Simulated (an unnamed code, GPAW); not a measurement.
# Polarising HfO2 (111), 2 units with a field along the normal

The dipole of the cell at several fields, atoms fixed. What does the strongest field give, and what length does the slope stand for?

Set-up. GPAW 26.7.0, plane waves (500 eV), PAW setups, PBE, 9×9 mesh, a dipole layer in the vacuum; geometry relaxed without an applied field with the unnamed code. The cell's area is 10.08 Å², and e/ε0 = 180.95 V Å.

Results, with one row withheld:

| field (V/Å) | dipole (e Å) |
| --- | --- |
| −0.2 | −0.0601 |
| −0.1 | −0.0301 |
| −0.05 | −0.0150 |
| 0.05 | 0.0150 |
| 0.1 | 0.0301 |
| 0.2 | 0.0601 |
| 0.3 | ? |

Q: What is the dipole at 0.3 V/Å?

**Working.** A line through the 6 points has the slope α = 0.301 e Å per V/Å and the intercept p₀ = 0.0000 e Å (r.m.s. residual 3.1e−05). At 0.3 V/Å it gives p = 0.0000 + 0.301 × 0.3 = 0.0902 e Å; the run gives 0.0902 e Å, so the response stays linear to 0.0 % of the induced part. Dividing by ε0 and the area: α/(ε0 A) = 0.301 × 180.95 / 10.08 = 5.40 Å, against 4.88 Å between the outer nuclei. For a gapped layer this length is t(1 − 1/ε), so it fixes ε only once a thickness t is chosen.

Caveats: This is the electronic response alone; ions that move would add to it in polar layers. No run was spin-polarised, so magnetic states weren't tested. Spin-orbit coupling is left out, which matters for the heavier atoms here.

Measured cost of this study's runs, whether or not they are used above (PBE, HfO2, 6 atoms), on shared hosts:

| program | run | k-mesh | cutoff | hardware | runs | wall time |
| --- | --- | --- | --- | --- | --- | --- |
| unnamed code | cell relaxation | 9×9×1 | 420 eV | 4 threads of Intel Xeon Platinum 8259CL at 2.50GHz (Skylake/Cascade Lake) | 1 | 31 s |
